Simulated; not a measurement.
**Quasiparticle gap of C4S5O (Pc)**

How far does one-shot GW move the PBE gap of C4S5O (Pc)?

Program: an electronic-structure code. Level of theory: PBE, then G0W0 on it, plane waves, PAW. Results are calculated unless marked as measured.

**1. Set-up**

Symmetry: Pc, No. 7, monoclinic system. The conventional cell has a = 3.964 Å, b = 11.021 Å, c = 8.832 Å, α = 90.00°, β = 104.76°, γ = 90.00°. Nearest to C lie 3 S at 1.57 to 1.75 Å. C has 1 C at 1.34 Å and 2 S at 1.73 to 1.74 Å nearest. Nearest to C lie 1 O at 1.34 Å and 2 S at 1.77 to 1.79 Å. Nearest to C lie 1 C at 1.34 Å and 2 S at 1.71 to 1.75 Å. Nearest to S lie 1 C at 1.57 Å. Nearest to S lie 2 C at 1.74 to 1.75 Å. Farther neighbours and most contacts between anions are not listed.

The start is a cell from the Crystallography Open Database.

**2. Relaxing the structure**

The structure is relaxed first.

This step: DFT, PBE, plane waves, PAW; PAW set soft_1.

Input file input.yaml:

```yaml
crystal:
  lattice:
    - [3.9638, 0.0, 0.0]
    - [0.0, 11.0211, 0.0]
    - [-2.2503537532, 0.0, 8.5408209769]
  atoms:
    - { symbol: C, position: [0.9857, 0.1781, 0.3637] }
    - { symbol: C, position: [0.9857, 0.8219, 0.8637] }
    - { symbol: C, position: [0.4201, 0.2, 0.6361] }
    - { symbol: C, position: [0.4201, 0.8, 0.1361] }
    - { symbol: C, position: [0.7968, 0.3375, 0.8518] }
    - { symbol: C, position: [0.7968, 0.6625, 0.3518] }
    - { symbol: C, position: [0.37, 0.3137, 0.581] }
    - { symbol: C, position: [0.37, 0.6863, 0.081] }
    - { symbol: S, position: [0.7108, 0.13252, 0.2126] }
    - { symbol: S, position: [0.7108, 0.86748, 0.7126] }
    - { symbol: S, position: [0.20067, 0.08381, 0.51687] }
    - { symbol: S, position: [0.20067, 0.91619, 0.01687] }
    - { symbol: S, position: [0.6939, 0.17946, 0.8209] }
    - { symbol: S, position: [0.6939, 0.82054, 0.3209] }
    - { symbol: S, position: [0.09166, 0.33165, 0.39376] }
    - { symbol: S, position: [0.09166, 0.66835, 0.89376] }
    - { symbol: S, position: [0.5769, 0.43114, 0.6947] }
    - { symbol: S, position: [0.5769, 0.56886, 0.1947] }
    - { symbol: O, position: [0.0283, 0.3735, 0.9824] }
    - { symbol: O, position: [0.0283, 0.6265, 0.4824] }
kpoints:
  mp_grid: { grid: [6, 2, 2] }
hamiltonian:
  xc: pbe
  pseudopotentials: { kind: paw, paw: { folder: soft_1 } }
scf:
  occupations: { method: fermi_dirac, width: 0.02 }
relax:
  f_tol: 0.02
  max_steps: 60
```

Started as:

```bash
$ dft run input.yaml --threads 2 --pin off --max-ram 92160MiB --backend cuda --events-out ev --progress --plain --runs-dir out --devices 1 --max-vram 13GiB
```

Numbers of over 12 decimals in the logs are rounded to 6 here.

Log:

```text
GPUs: using 1 of 1 available (devices: 1).
Engine: dft, x86_64-unknown-linux-gnu
Pseudopotentials: kind: paw
Pseudopotential: C, paw, valence charge 4, recommended cutoff 420 eV (normal), soft_1/C.paw
Pseudopotential: S, paw, valence charge 6, recommended cutoff 420 eV (normal), soft_1/S.paw
Pseudopotential: O, paw, valence charge 6, recommended cutoff 420 eV (normal), soft_1/O.paw
Functional definition: PBE
  parameter kappa = 0.804
  parameter beta = 0.066725
  exchange = pbe_x(kappa = kappa, mu = beta*pi^2/3)
  correlation = pbe_c(beta = beta)
device memory: the entry about to start is reckoned to put 3.5 GiB on a device that reports 59.8 GiB free (of which the cap on the GPU budget leaves the run 13.0 GiB)
GPU FFT provider: cuFFT
GPU libraries: cuBLAS 13.8.2, cuFFT 12.4.0, cuSOLVER 12.3.4
Crystal: 20 atoms, lattice volume = 373.109 Å³
Basis set: ecut = 420 eV, 7335 PW (Γ), exchange–correlation on 54×150×120 points (8 copies of the dense FFT grid, shifted against one another)
Bands: 72, of which v1, the nominal top of the filled ones, is band 52 counted from 1 (51 counted from 0)
Symmetry: 2 space group operations
Space group: Pc (ITA 7), of the structure as read, at distance tolerance 7.2e-5 Å
k-points: 16 of 24 (time reversal used)
Non-local potential: C, projectors of the file, l = 0: 2, l = 1: 2, l = 2: 1
Non-local potential: S, projectors of the file, l = 0: 2, l = 1: 2, l = 2: 1
Non-local potential: O, projectors of the file, l = 0: 2, l = 1: 2, l = 2: 1
PAW form: soft (Blöchl's): semilocal exchange-correlation on the pseudo side does not see the compensation charge
PAW one-centre angular grid: C, 110 points (default); XC on 64 Gauss nodes
PAW one-centre angular grid: S, 110 points (default); XC on 64 Gauss nodes
PAW one-centre angular grid: O, 110 points (default); XC on 64 Gauss nodes
Initial density: superposition of atomic densities (chi_scale 0.1, normalization cell, long waves kept (reshape's long-wave potential 0.96 eV rms))
Initial wavefunctions: pseudopotential atomic-orbital guess
GPU buffer pool allocated for 121500 grid points (all kernels)
GPU transforms: local potential and band sums: pruned to the plane-wave sphere, on 27×75×60
Functional: x = pbe(κ = 0.804, μ = 0.219515), c = pbe(β = 0.066725)
SCF iter   1: F=—  HF=-12164.457178 eV  |F-HF|=—  |Δ(HF+E_count)|=         —  Δρ=8.17e-2  dr2=4.49e1  ethr=3.10e-3  ⟨swp⟩=6.5  Hψ=5887  notcnv=0  defer=72
preconditioner: auto → Resta (q_TF=auto, 2.205 Å⁻¹)  ε∞=3.9  [insulator: Δε(μ)=0.589 eV  Ē_g=11.335 eV  σ=0.020 eV  W_gap=1.00  n_scr=62 (ndim 8)  ℏωp=19.2 eV  f_vac=0.023  D(μ)=0.00/eV (n_scr^D=0)  ε∞_Penn≈3.9]
SCF iter   2: F=—  HF=-12155.873959 eV  |F-HF|=—  |Δ(HF+E_count)|=    8.58e0  Δρ=4.10e-2  dr2=5.03e0  ethr=3.10e-3  ⟨swp⟩=4.1  Hψ=2896  notcnv=0  defer=225
SCF iter   3: F=—  HF=-12154.995785 eV  |F-HF|=—  |Δ(HF+E_count)|=   8.78e-1  Δρ=2.11e-2  dr2=1.35e0  ethr=3.10e-3  ⟨swp⟩=3.1  Hψ=2286  notcnv=0  defer=233
SCF iter   4: F=—  HF=-12154.795863 eV  |F-HF|=—  |Δ(HF+E_count)|=   2.00e-1  Δρ=9.16e-3  dr2=2.77e-1  ethr=1.30e-3  ⟨swp⟩=2.8  Hψ=1857  notcnv=0  defer=233
SCF iter   5: F=—  HF=-12154.763860 eV  |F-HF|=—  |Δ(HF+E_count)|=   3.20e-2  Δρ=2.12e-3  dr2=1.66e-2  ethr=2.67e-4  ⟨swp⟩=2.1  Hψ=2240  notcnv=0  defer=242
SCF iter   6: F=—  HF=-12154.770995 eV  |F-HF|=—  |Δ(HF+E_count)|=   7.14e-3  Δρ=8.45e-4  dr2=3.65e-3  ethr=1.59e-5  ⟨swp⟩=2.0  Hψ=1500  notcnv=0  defer=242
SCF iter   7: F=—  HF=-12154.773236 eV  |F-HF|=—  |Δ(HF+E_count)|=   2.24e-3  Δρ=2.70e-4  dr2=3.32e-4  ethr=3.51e-6  ⟨swp⟩=2.0  Hψ=1624  notcnv=0  defer=242
SCF iter   8: F=—  HF=-12154.773573 eV  |F-HF|=—  |Δ(HF+E_count)|=   3.38e-4  Δρ=1.18e-4  dr2=7.82e-5  ethr=3.19e-7  ⟨swp⟩=2.0  Hψ=1710  notcnv=0  defer=242
SCF iter   9: F=-12154.773605 eV  HF=-12154.773602 eV  |F-HF|=3.58e-6  |Δ(HF+E_count)|=   2.83e-5  Δρ=3.65e-5  dr2=6.16e-6  ethr=9.62e-9  ⟨swp⟩=4.0  Hψ=4607  notcnv=0
SCF 1 converged in 9 iterations: F = -12154.773605 eV  dr2 = 6.16e-6
  greatest PAW one-centre occupation: 0.872 electrons in one spin orbital (limit 2), on the O atom at site 19 (counted from 0), in its partial waves of l = 0
relax step   1: F+E_penalty+E_count = -12154.77360532 eV  Δ(F+E_penalty+E_count) = +0.000e0 eV  max|allowed force component| = 4.933e0 eV/Å  Δτ_max = 0.0000 Å  (9 SCF iters, dr2 threshold 1.00e-5 eV, accepted)
[...]
relax step   2: F+E_penalty+E_count = -12155.65673523 eV  Δ(F+E_penalty+E_count) = -8.831e-1 eV  max|allowed force component| = 2.679e0 eV/Å  Δτ_max = 0.1912 Å  (7 SCF iters, dr2 threshold 1.00e-4 eV, accepted)
[...]
relax step   3: F+E_penalty+E_count = -12155.68746258 eV  Δ(F+E_penalty+E_count) = -3.073e-2 eV  max|allowed force component| = 1.839e0 eV/Å  Δτ_max = 0.1947 Å  (7 SCF iters, dr2 threshold 1.00e-4 eV, accepted)
[...]
relax step   4: F+E_penalty+E_count = -12155.91411936 eV  Δ(F+E_penalty+E_count) = -2.267e-1 eV  max|allowed force component| = 1.354e-1 eV/Å  Δτ_max = 0.1800 Å  (6 SCF iters, dr2 threshold 1.00e-4 eV, accepted)
[...]
relax step   5: F+E_penalty+E_count = -12155.91799300 eV  Δ(F+E_penalty+E_count) = -3.874e-3 eV  max|allowed force component| = 1.448e-1 eV/Å  Δτ_max = 0.0638 Å  (7 SCF iters, dr2 threshold 1.15e-6 eV, accepted)
[...]
relax step   6: F+E_penalty+E_count = -12155.92076761 eV  Δ(F+E_penalty+E_count) = -2.775e-3 eV  max|allowed force component| = 1.320e-2 eV/Å  Δτ_max = 0.0125 Å  (5 SCF iters, dr2 threshold 1.31e-6 eV, accepted)
[...]
relax step   7: F+E_penalty+E_count = -12155.92076814 eV  Δ(F+E_penalty+E_count) = -5.319e-7 eV  max|allowed force component| = 1.329e-2 eV/Å  Δτ_max = 0.0000 Å  (4 SCF iters, accepted)
SCF converged after 4 iterations
Free energy (F): -12155.920768 eV
Harris-Foulkes:  -12155.920768 eV  (|F-HF|=2.85e-8)
Internal energy: -12155.920768 eV  (E = F + TS)
E sigma→0 (E₀):  -12155.920768 eV
Fermi energy:    4.241319 eV
--- Per-component energies (eV) ---
  E_band       = -452.425984
  E_kinetic    = 2081.228046
  E_local      = -4786.606492  (includes V_loc(G=0)·N_el)
  E_nonlocal   = 641.684439
  E_hartree    = 1655.678787
  E_xc         = -1395.680707
  E_vxc        = -1455.481740  (∫ρ·V_xc dr)
  E_paw        = -7210.050999  (= ΣΔE_a)
  E_vpaw       = -244.615522  (= ΣTr[D̂ρ^β])
  E_aug_tail   = 0.001685  (compensation charges beyond the density's cutoff)
  E_ewald      = -3142.175527
  E_smearing   = -0.000000  (= −TS)
  E_closure    = 0.000000  (closes the sum)
  Σ components = -12155.920768   (vs F -12155.920768, Δ=0.00e0)
--- Forces (eV/Å), atoms counted from 1 ---
  atom   1  C     -0.00328143    -0.00920436    -0.00016177
  atom   2  C     -0.00328143     0.00920436    -0.00016177
  atom   3  C      0.01096977    -0.00719164     0.00469864
  atom   4  C      0.01096977     0.00719164     0.00469864
  atom   5  C     -0.00000737    -0.00752048    -0.01152266
  atom   6  C     -0.00000737     0.00752048    -0.01152266
  atom   7  C      0.00215636     0.00254723    -0.00844235
  atom   8  C      0.00215636    -0.00254723    -0.00844235
  atom   9  S      0.00011189    -0.00143026    -0.00054267
  atom  10  S      0.00011189     0.00143026    -0.00054267
  atom  11  S     -0.00111349    -0.00796228    -0.00455218
  atom  12  S     -0.00111349     0.00796228    -0.00455218
  atom  13  S     -0.01328818    -0.00037822    -0.00357935
  atom  14  S     -0.01328818     0.00037822    -0.00357935
  atom  15  S      0.00084197     0.00560688     0.00895486
  atom  16  S      0.00084197    -0.00560688     0.00895486
  atom  17  S      0.00673157     0.00998970     0.01274983
  atom  18  S      0.00673157    -0.00998970     0.01274983
  atom  19  O     -0.00312761     0.00803131     0.00239656
  atom  20  O     -0.00312761    -0.00803131     0.00239656
  max |Σ_I F_I| component: 1.30e-5 eV/Å
--- Relaxed structure (7 steps of the walk, 7 accepted, 0 SCFs on fresh bases) ---
  F+E_penalty+E_count = -12155.92076814 eV   max|allowed force component| = 1.329e-2 eV/Å
  atoms:
    - { symbol: C, position: [0.995444, 0.179674, 0.363925] }
    - { symbol: C, position: [0.995444, 0.820326, 0.863925] }
    - { symbol: C, position: [0.430316, 0.201707, 0.637297] }
    - { symbol: C, position: [0.430316, 0.798293, 0.137297] }
    - { symbol: C, position: [0.793438, 0.340996, 0.857969] }
    - { symbol: C, position: [0.793438, 0.659004, 0.357969] }
    - { symbol: C, position: [0.367670, 0.317333, 0.581198] }
    - { symbol: C, position: [0.367670, 0.682667, 0.081198] }
    - { symbol: S, position: [0.717566, 0.129024, 0.204123] }
    - { symbol: S, position: [0.717566, 0.870976, 0.704123] }
    - { symbol: S, position: [0.216279, 0.086336, 0.516755] }
    - { symbol: S, position: [0.216279, 0.913664, 0.016755] }
    - { symbol: S, position: [0.701963, 0.181898, 0.823420] }
    - { symbol: S, position: [0.701963, 0.818102, 0.323420] }
    - { symbol: S, position: [0.094568, 0.333265, 0.394742] }
    - { symbol: S, position: [0.094568, 0.666735, 0.894742] }
    - { symbol: S, position: [0.567853, 0.435953, 0.698453] }
    - { symbol: S, position: [0.567853, 0.564047, 0.198453] }
    - { symbol: O, position: [-0.010268, 0.380264, 0.975948] }
    - { symbol: O, position: [-0.010268, 0.619736, 0.475948] }
```

Elapsed: 21 s, on 1 × NVIDIA H100 80GB HBM3 (shared by 6 runs) with 2 threads of AMD EPYC 7R13 (Zen 3), shared host; peak memory 1 GiB; 29 s of CPU time.

Step by step:

```csv
step,energy less that of the first step (eV),largest force component (eV/Å)
1,0.0000,4.9330
2,-0.8831,2.6793
3,-0.9139,1.8391
4,-1.1405,0.1354
5,-1.1444,0.1448
6,-1.1472,0.0132
7,-1.1472,0.0133
```

The run keeps the 2 symmetry operations that it works with, so distortions that break them were not tested.

The atoms that moved most (Å):

```csv
atom,dx,dy,dz,length
O20,-0.138,-0.075,-0.055,0.167
O19,-0.138,0.075,-0.055,0.167
S9,0.046,-0.039,-0.072,0.094
S10,0.046,0.039,-0.072,0.094
S18,-0.044,-0.053,0.032,0.076
S17,-0.044,0.053,0.032,0.076
C6,-0.027,-0.039,0.053,0.071
C5,-0.027,0.039,0.053,0.071
```

(Continued in part 2 of 3.)

[Paths, hosts, dates, memory and timing lines, banners, echoed tables and standing remarks are left out of the program output.]

[Logs are printed without paths, hosts, clocks, repeated set-up lines and the standing remarks that a program may print on its own settings, such as how far it seeks lower states.]

[Runs of the session that timed out or met a known fault of the program may be left out.]

[Cells called generated may have been cut or substituted from an entry of the Crystallography Open Database or the Materials Project.]

[Hosts, paths, dates, database ids (printed as entryN), source tags and the programs' standing remarks are cut or masked in the printed files.]

[Where an RPA ε∞ is given, it is that of the G0W0 mesh and is not shown converged in it. Names of k-points follow the symmetry that the program found, which can be lower than the space group named. Band edges on a path are those of the sampled points; other points can move an edge, and change direct to indirect where valleys lie close.]

[Hybrid gaps are those of their k-mesh and are not shown converged in it.]
